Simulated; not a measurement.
# Tc of YSiB in the AlB2 type from its phonons, part 2 of 2

Aim: the phonon-mediated transition temperature of YSiB in the AlB2 type at ambient pressure, over a range of μ*. The cell shown first is a relaxed one, from steps not shown here.

DFT PBE, scalar-relativistic, plane waves, PAW; PAW set soft_1.

So far, log mean phonon energy ħω_log (meV): step 2 (coupling and resistivity: q 3×3×2, k 9×9×6, scattering …) 31.4.

The structure was built from a prototype and need not be the compound's stable phase.

**3. Electron–phonon run: scattering mesh 18×18×12**

The next rung changes the scattering mesh, which samples the Fermi surface.

Input file input.yaml:

```yaml
crystal:
  lattice:
    - [3.561166993, -2.5429e-06, 0.0]
    - [-1.7805812943, 3.0840623545, 0.0]
    - [0.0, 0.0, 4.114995895]
  atoms:
    - { symbol: "Y", position: [0.0, 0.0, 0.0] }
    - { symbol: B, position: [0.3333333333, 0.6666666667, 0.5] }
    - { symbol: Si, position: [0.6666666667, 0.3333333333, 0.5] }
kpoints:
  mp_grid: { grid: [9, 9, 6] }
hamiltonian:
  xc: pbe
  pseudopotentials: { kind: paw, paw: { folder: soft_1 } }
scf:
  occupations: { method: methfessel_paxton, width: 0.2 }
output:
  eigenvalues: true
phonons:
  method: dfpt
  qmesh: [3, 3, 2]
  temperatures: { t_max: 1000, t_step: 50 }
  qpath:
    path:
      - [[0.0, 0.0, 0.0], [0.5, 0.0, 0.0], [0.33333333, 0.33333333, 0.0], [0.0, 0.0, 0.0], [0.0, 0.0, 0.5], [0.5, 0.0, 0.5], [0.33333333, 0.33333333, 0.5], [0.0, 0.0, 0.5]]
      - [[0.5, 0.0, 0.5], [0.5, 0.0, 0.0]]
      - [[0.33333333, 0.33333333, 0.5], [0.33333333, 0.33333333, 0.0]]
    npoints: 10
  electrical_resistivity:
    mesh: [18, 18, 12]
    temperatures: [20.0, 50.0, 77.0, 100.0, 150.0, 200.0, 300.0, 400.0, 600.0, 800.0]
  superconductivity: { mesh: [18, 18, 12] }
```

The run is started by

```sh
dft run input.yaml --threads 4 --pin off --max-ram 12288MiB --backend cpu --events-out ev --progress --plain --runs-dir out
```

Numbers of over 12 decimals in the logs are rounded to 6 here.

Output:

```text
[...]
Crystal: 3 atoms, lattice volume = 45.194 Å³
Basis set: ecut = 420 eV, 859 PW (Γ), exchange–correlation on 48×48×60 points (8 copies of the dense FFT grid, shifted against one another)
Bands: 13, of which v1, the nominal top of the filled ones, is band 9 counted from 1 (8 counted from 0)
Symmetry: 12 space group operations
k-points: 48 of 486 (time reversal used)
[...]
SCF iter   1: F=—  HF=-4642.724109 eV  |F-HF|=—  |Δ(HF+E_count)|=         —  Δρ=4.09e-2  dr2=1.05e0  ethr=3.10e-3  ⟨swp⟩=5.1  Hψ=3759  notcnv=0
[...]
SCF iter   9: F=-4642.421954 eV  HF=-4642.421954 eV  |F-HF|=1.82e-12  |Δ(HF+E_count)|=  8.64e-11  S|Δr|=    0.00e0  Δρ=6.60e-8  dr2=1.40e-12  ethr=1.00e-12  ⟨swp⟩=5.9  Hψ=2587  notcnv=0
SCF 1 converged in 9 iterations: F = -4642.421954 eV  dr2 = 1.40e-12
[...]
SCF iter   4: F=-4642.421954 eV  HF=-4642.421954 eV  |F-HF|=3.64e-12  |Δ(HF+E_count)|=  1.82e-12  S|Δr|=    0.00e0  Δρ=1.08e-7  dr2=5.51e-12  ethr=1.00e-12  ⟨swp⟩=2.5  Hψ=1306  notcnv=0
SCF 2 converged in 4 iterations: F = -4642.421954 eV  dr2 = 5.51e-12
[...]
NSCF: frozen V_eff on 48 k-points
[...]
SCF iter   1: F=—  HF=-4642.724109 eV  |F-HF|=—  |Δ(HF+E_count)|=         —  Δρ=4.09e-2  dr2=1.05e0  ethr=3.10e-3  ⟨swp⟩=5.1  Hψ=3759  notcnv=0
[...]
SCF iter   9: F=-4642.421954 eV  HF=-4642.421954 eV  |F-HF|=0.00e0  |Δ(HF+E_count)|=  8.37e-11  S|Δr|=    0.00e0  Δρ=6.57e-8  dr2=1.39e-12  ethr=1.00e-12  ⟨swp⟩=3.0  Hψ=1517  notcnv=0
SCF 3 converged in 9 iterations: F = -4642.421954 eV  dr2 = 1.39e-12
[...]
SCF converged after 9 iterations
[...]
Free energy (F): -4642.421954 eV
[...]
Internal energy: -4642.421842 eV  (E = F + TS)
E sigma→0 (E₀):  -4642.421926 eV
Entropy (-TS):   -0.000113 eV (-0.038 meV/atom)
Fermi energy:    12.448581 eV
[...]
--- Band table (eV; the first three rows and the last of 48) ---
  k-point 0: bands = [... 5 lower, 9.3449, 9.8138, 9.8138, 10.4127, 14.3898, 14.8567, 14.8567, 15.7411]
  k-point 1: bands = [... 5 lower, 8.0919, 9.9443, 9.9443, 11.6403, 13.8879, 13.8879, 14.5540, 15.3437]
  k-point 2: bands = [... 5 lower, 6.6846, 10.2540, 10.2540, 13.0480, 13.0480, 13.1753, 14.2898, 14.2898]
  k-point 47: bands = [... 5 lower, 3.8056, 7.0715, 9.7667, 10.0376, 15.1155, 16.4024, 17.0824, 17.1574]
[...]
ASR residual: 5.499e-5 → 0.000e0 eV/Å²; symmetrization residual: 2.593e-7 eV/Å²
  ASR residual per site (eV/Å²): 4.99e-5 1.93e-5 5.50e-5
  Γ frequencies (cm⁻¹): 0.00 0.00 0.00 211.37 270.36 270.36 309.45 658.32 658.32
--- Phonons (arbitrary-q DFPT): 6 irreducible q on the 3×3×2 mesh ---
[...]
interpolated dispersion: 93 rows × 9 modes
[...]
--- Electrical resistivity: potentials and phonons of a 3×3×2 supercell ---
[...]
at the Fermi level of each mesh (of a tensor a third of its trace):
[...]
18×18×12                     0.2515              3.6586    0.2121    0.2146          31.631
          9×9×6                     0.2291              3.7326    0.1837    0.1851          31.537
  resistivity on the deck's mesh, µΩ·cm:
[...]
20.00     1.7645e-3              no     1.6046e-3     1.6046e-3     2.0843e-3       5.2397e-3         2.8604e-3
     50.00     2.2350e-1              no     2.0854e-1     2.0854e-1     2.5342e-1       3.4548e-1         2.2976e-1
     77.00      1.0703e0              no     9.8738e-1     9.8738e-1      1.2362e0        1.3662e0          1.0722e0
    100.00      2.2422e0              no      2.0484e0      2.0484e0      2.6297e0        2.6368e0          2.2383e0
    150.00      5.5195e0              no      4.9730e0      4.9730e0      6.6125e0        6.0000e0          5.5290e0
    200.00      9.1448e0              no      8.1956e0      8.1956e0      1.1043e1        9.6798e0          9.1817e0
    300.00      1.6468e1              no      1.4700e1      1.4700e1      2.0003e1        1.7240e1          1.6545e1
    400.00      2.3505e1              no      2.0912e1      2.0912e1      2.8692e1        2.4797e1          2.3599e1
    600.00      3.6664e1              no      3.2375e1      3.2375e1      4.5243e1        3.9969e1          3.6722e1
    800.00      4.9012e1              no      4.2926e1      4.2926e1      6.1183e1        5.5552e1          4.8949e1
[...]
vibrations of 18 cells: unjudged by the run; compare a larger repeat
[...]
--- Superconductivity: potentials and phonons of a 3×3×2 supercell ---
           mesh         λ    ħω_log (meV)  μ* declared at (meV)
       18×18×12    0.2121          31.631               41.234
          9×9×6    0.1837          31.537               40.789
  λ by the species' shares of the modes' patterns: Y 0.0819, B 0.0715, Si 0.0588
[...]
0.08      0.010         0.010    none_found    none_found    none_found    none_found     none_found
      0.10      0.001         0.001    none_found    none_found    none_found    none_found     none_found
      0.12      0.000         0.000    none_found    none_found    none_found    none_found     none_found
      0.13      0.000         0.000    none_found    none_found    none_found    none_found     none_found
      0.14      0.000         0.000    none_found    none_found    none_found    none_found     none_found
      0.16      0.000         0.000    none_found    none_found    none_found    none_found     none_found
      0.20          -             -    none_found    none_found    none_found    none_found     none_found
  none_found: no transition down to 0.1 K
[...]
vibrations of 18 cells: unjudged by the run; compare a larger repeat
[...]
```

Wall time 3.1 min (4 threads of AMD EPYC 9B14 (Zen 4), shared host); peak memory 2.5 GiB; 12 min of CPU time.

This step gave:

| Property | Result |
| --- | --- |
| resistivity at 300 K | 16.47 μΩ cm, mean of the axes |
| coupling constant λ | 0.2121 |
| density of states at the Fermi level | 0.2515 states/eV a spin and cell |
| log mean phonon energy ħω_log | 31.63 meV |
| transport coupling constant λ_tr | 0.2065, 0.2065, 0.2309 (xx, yy, zz) |
| Drude plasma energy | 3.756, 3.756, 3.457 eV (xx, yy, zz) |
| resistivity times mean free path | 25.71, 25.71, 26.84 × 10⁻¹⁶ Ω m² (xx, yy, zz) |
| second-moment phonon energy ħω₂ | 41.23 meV |

An empty cell: under 1 mK by a formula, or no transition down to the floor of the Eliashberg search. Transition temperatures:

```csv
μ*,McMillan Tc (K),Allen–Dynes Tc (K)
0.08,0.00964,0.0097
0.1,-,-
0.12,-,-
0.13,-,-
0.14,-,-
0.16,-,-
0.2,-,-
```

For the log mean phonon energy ħω_log, step 2 gave 31.4 meV; this run, with scattering mesh 18×18×12, gives 31.6 meV.

**4. Electron–phonon run: q 3×3×2, k 9×9×6, scattering 18×18×12**

The run is repeated on the same meshes.

input.yaml is that of step 3.

Output:

```text
[...]
Crystal: 3 atoms, lattice volume = 45.194 Å³
Basis set: ecut = 420 eV, 859 PW (Γ), exchange–correlation on 48×48×60 points (8 copies of the dense FFT grid, shifted against one another)
Bands: 13, of which v1, the nominal top of the filled ones, is band 9 counted from 1 (8 counted from 0)
Symmetry: 12 space group operations
k-points: 48 of 486 (time reversal used)
[...]
SCF iter   1: F=—  HF=-4642.724109 eV  |F-HF|=—  |Δ(HF+E_count)|=         —  Δρ=4.09e-2  dr2=1.05e0  ethr=3.10e-3  ⟨swp⟩=5.1  Hψ=3759  notcnv=0
[...]
SCF iter   9: F=-4642.421954 eV  HF=-4642.421954 eV  |F-HF|=1.82e-12  |Δ(HF+E_count)|=  8.64e-11  S|Δr|=    0.00e0  Δρ=6.60e-8  dr2=1.40e-12  ethr=1.00e-12  ⟨swp⟩=5.9  Hψ=2587  notcnv=0
SCF 1 converged in 9 iterations: F = -4642.421954 eV  dr2 = 1.40e-12
[...]
SCF iter   4: F=-4642.421954 eV  HF=-4642.421954 eV  |F-HF|=3.64e-12  |Δ(HF+E_count)|=  1.82e-12  S|Δr|=    0.00e0  Δρ=1.08e-7  dr2=5.51e-12  ethr=1.00e-12  ⟨swp⟩=2.5  Hψ=1306  notcnv=0
SCF 2 converged in 4 iterations: F = -4642.421954 eV  dr2 = 5.51e-12
[...]
SCF iter   1: F=—  HF=-4642.724109 eV  |F-HF|=—  |Δ(HF+E_count)|=         —  Δρ=4.09e-2  dr2=1.05e0  ethr=3.10e-3  ⟨swp⟩=5.1  Hψ=3759  notcnv=0
[...]
SCF iter   9: F=-4642.421954 eV  HF=-4642.421954 eV  |F-HF|=0.00e0  |Δ(HF+E_count)|=  8.37e-11  S|Δr|=    0.00e0  Δρ=6.57e-8  dr2=1.39e-12  ethr=1.00e-12  ⟨swp⟩=3.0  Hψ=1517  notcnv=0
SCF 3 converged in 9 iterations: F = -4642.421954 eV  dr2 = 1.39e-12
[...]
SCF converged after 9 iterations
[...]
Free energy (F): -4642.421954 eV
[...]
Internal energy: -4642.421842 eV  (E = F + TS)
E sigma→0 (E₀):  -4642.421926 eV
Entropy (-TS):   -0.000113 eV (-0.038 meV/atom)
Fermi energy:    12.448581 eV
[...]
--- Band table (eV; the first three rows and the last of 48) ---
  k-point 0: bands = [... 5 lower, 9.3449, 9.8138, 9.8138, 10.4127, 14.3898, 14.8567, 14.8567, 15.7411]
  k-point 1: bands = [... 5 lower, 8.0919, 9.9443, 9.9443, 11.6403, 13.8879, 13.8879, 14.5540, 15.3437]
  k-point 2: bands = [... 5 lower, 6.6846, 10.2540, 10.2540, 13.0480, 13.0480, 13.1753, 14.2898, 14.2898]
  k-point 47: bands = [... 5 lower, 3.8056, 7.0715, 9.7667, 10.0376, 15.1155, 16.4024, 17.0824, 17.1574]
[...]
ASR residual: 5.499e-5 → 0.000e0 eV/Å²; symmetrization residual: 2.593e-7 eV/Å²
  ASR residual per site (eV/Å²): 4.99e-5 1.93e-5 5.50e-5
  Γ frequencies (cm⁻¹): 0.00 0.00 0.00 211.37 270.36 270.36 309.45 658.32 658.32
--- Phonons (arbitrary-q DFPT): 6 irreducible q on the 3×3×2 mesh ---
[...]
interpolated dispersion: 93 rows × 9 modes
[...]
--- Electrical resistivity: potentials and phonons of a 3×3×2 supercell ---
[...]
at the Fermi level of each mesh (of a tensor a third of its trace):
[...]
18×18×12                     0.2515              3.6586    0.2121    0.2146          31.631
          9×9×6                     0.2291              3.7326    0.1837    0.1851          31.537
  resistivity on the deck's mesh, µΩ·cm:
[...]
20.00     1.7645e-3              no     1.6046e-3     1.6046e-3     2.0843e-3       5.2397e-3         2.8604e-3
     50.00     2.2350e-1              no     2.0854e-1     2.0854e-1     2.5342e-1       3.4548e-1         2.2976e-1
     77.00      1.0703e0              no     9.8738e-1     9.8738e-1      1.2362e0        1.3662e0          1.0722e0
    100.00      2.2422e0              no      2.0484e0      2.0484e0      2.6297e0        2.6368e0          2.2383e0
    150.00      5.5195e0              no      4.9730e0      4.9730e0      6.6125e0        6.0000e0          5.5290e0
    200.00      9.1448e0              no      8.1956e0      8.1956e0      1.1043e1        9.6798e0          9.1817e0
    300.00      1.6468e1              no      1.4700e1      1.4700e1      2.0003e1        1.7240e1          1.6545e1
    400.00      2.3505e1              no      2.0912e1      2.0912e1      2.8692e1        2.4797e1          2.3599e1
    600.00      3.6664e1              no      3.2375e1      3.2375e1      4.5243e1        3.9969e1          3.6722e1
    800.00      4.9012e1              no      4.2926e1      4.2926e1      6.1183e1        5.5552e1          4.8949e1
[...]
vibrations of 18 cells: unjudged by the run; compare a larger repeat
[...]
--- Superconductivity: potentials and phonons of a 3×3×2 supercell ---
           mesh         λ    ħω_log (meV)  μ* declared at (meV)
       18×18×12    0.2121          31.631               41.234
          9×9×6    0.1837          31.537               40.789
  λ by the species' shares of the modes' patterns: Y 0.0819, B 0.0715, Si 0.0588
[...]
0.08      0.010         0.010    none_found    none_found    none_found    none_found     none_found
      0.10      0.001         0.001    none_found    none_found    none_found    none_found     none_found
      0.12      0.000         0.000    none_found    none_found    none_found    none_found     none_found
      0.13      0.000         0.000    none_found    none_found    none_found    none_found     none_found
      0.14      0.000         0.000    none_found    none_found    none_found    none_found     none_found
      0.16      0.000         0.000    none_found    none_found    none_found    none_found     none_found
      0.20          -             -    none_found    none_found    none_found    none_found     none_found
  none_found: no transition down to 0.1 K
[...]
vibrations of 18 cells: unjudged by the run; compare a larger repeat
[...]
```

It took 3.1 min on 4 threads; peak memory 2.5 GiB; 12 min of CPU time.

An empty cell: under 1 mK by a formula, or no transition down to the floor of the Eliashberg search. Transition temperatures:

```csv
μ*,McMillan Tc (K),Allen–Dynes Tc (K)
0.08,0.00964,0.0097
0.1,-,-
0.12,-,-
0.13,-,-
0.14,-,-
0.16,-,-
0.2,-,-
```

The Eliashberg function α²F has structure finer than the step of the table below, so its rows give means over 2 meV, whole bins alone (the curve runs from 0.326 to 83.2 meV). Peaks (meV: height): α²F 19.9: 0.182, 34.2: 0.170, 37.5: 0.422, 81.2: 0.246; α²F tr 19.9: 0.178, 34.2: 0.195, 37.5: 0.405, 81.2: 0.247.

The Eliashberg function α²F by phonon energy; means over each step:

```csv
phonon energy (meV),α²F,α²F tr
2,2.0e-5,1.6e-6
4,3.1e-4,1.9e-4
6,9.4e-4,6.8e-4
8,0.00156,0.00148
10,0.00258,0.00249
12,0.00591,0.00485
14,0.0124,0.0109
16,0.0227,0.0222
18,0.0594,0.0615
20,0.147,0.153
22,0.102,0.109
24,0.0463,0.0468
26,0.00381,0.00341
28,0.0149,0.0165
30,0.0338,0.0405
32,0.0828,0.0889
34,0.149,0.160
36,0.141,0.130
38,0.252,0.240
40,0.111,0.112
42,0.0414,0.0381
44,0.00929,0.0111
46,0.00689,0.00760
48,0.00776,0.00786
50,0.0112,0.0111
52,0.0247,0.0248
54,0.0199,0.0172
56,5.7e-4,4.8e-4
58,0,0
60,0,0
62,0,0
64,0,0
66,0,0
68,3.2e-4,5.4e-4
70,0.0115,0.0175
72,0.0267,0.0297
74,0.0432,0.0454
76,0.0698,0.0735
78,0.0742,0.0764
80,0.151,0.156
82,0.194,0.184
```

The Eliashberg function α²F has structure finer than the step of the table below, so its rows give means over 5 meV, whole bins alone (the curve runs from 0.326 to 83.2 meV). Peaks (meV: height): α²F 19.9: 0.182, 34.2: 0.170, 37.5: 0.422, 81.2: 0.246; Y 19.9: 0.17, 37.5: 0.0408; B 33.6: 0.0752, 37.5: 0.186, 77.3: 0.0777, 81.2: 0.196; Si 34.2: 0.0928, 37.5: 0.195, 81.2: 0.0504.

Eliashberg function α²F against phonon energy; means over each step:

```csv
phonon energy (meV),α²F,Y,B,Si
5,6.4e-4,4.3e-4,4.6e-5,1.2e-4
10,0.00310,0.00234,1.7e-4,5.8e-4
15,0.0183,0.0152,5.8e-4,0.00248
20,0.111,0.104,8.4e-4,0.00648
25,0.0302,0.0275,0.00173,9.8e-4
30,0.0409,6.2e-4,0.0290,0.0113
35,0.156,0.0105,0.0687,0.0764
40,0.131,0.0103,0.0578,0.0629
45,0.00863,3.3e-4,0.00172,0.00661
50,0.0142,3.3e-4,0.00112,0.0128
55,0.0108,2.2e-4,2.6e-4,0.0103
60,0,0,0,0
65,0,0,0,0
70,0.0122,0,0.0116,5.0e-4
75,0.0566,0,0.0511,0.00545
80,0.144,0,0.115,0.0295
```

**5. Outcome**

```yaml
meshes: q 3×3×2, k 9×9×6, scattering 18×18×12
coupling_constant_lambda: 0.212
log_mean_phonon_energy_omega_log: 31.6 meV
```

What this shows: In the last run (PBE, q 3×3×2, k 9×9×6, scattering 18×18×12), with λ = 0.21 and ħω_log = 31.6 meV, Tc at μ* = 0.13 is under 1 mK by the formulas. In that run Allen and Dynes's formula gives no transition above 0.05 K at μ* = 0.10 or more. By the run's own test λ is not converged in the fine mesh: it moves by 13 % between the two finest, and by up to 38 % in the other runs. The run's transport test calls it not converged in the mesh; ρ(300 K) moves by 27 % in the component that moves most. Over the runs, λ takes the values 0.173, 0.212 and 0.212, in the order shown. The structure is a hand-built model. The compound is a prototype filled by a generator; whether it can be made, and whether it orders so, was not tested. μ* is a typed number, phonons are harmonic, and spin fluctuations are left out; with λ this near or under μ*(1 + 0.62 λ), the formulas give Tc only to its order of magnitude, or none.

[Logs are printed without paths, hosts, clocks, repeated set-up lines and the standing remarks that a program may print on its own settings, such as how far it seeks lower states.]

[Hosts, paths, dates, database ids (printed as entryN), source tags and the programs' standing remarks are cut or masked in the printed files.]
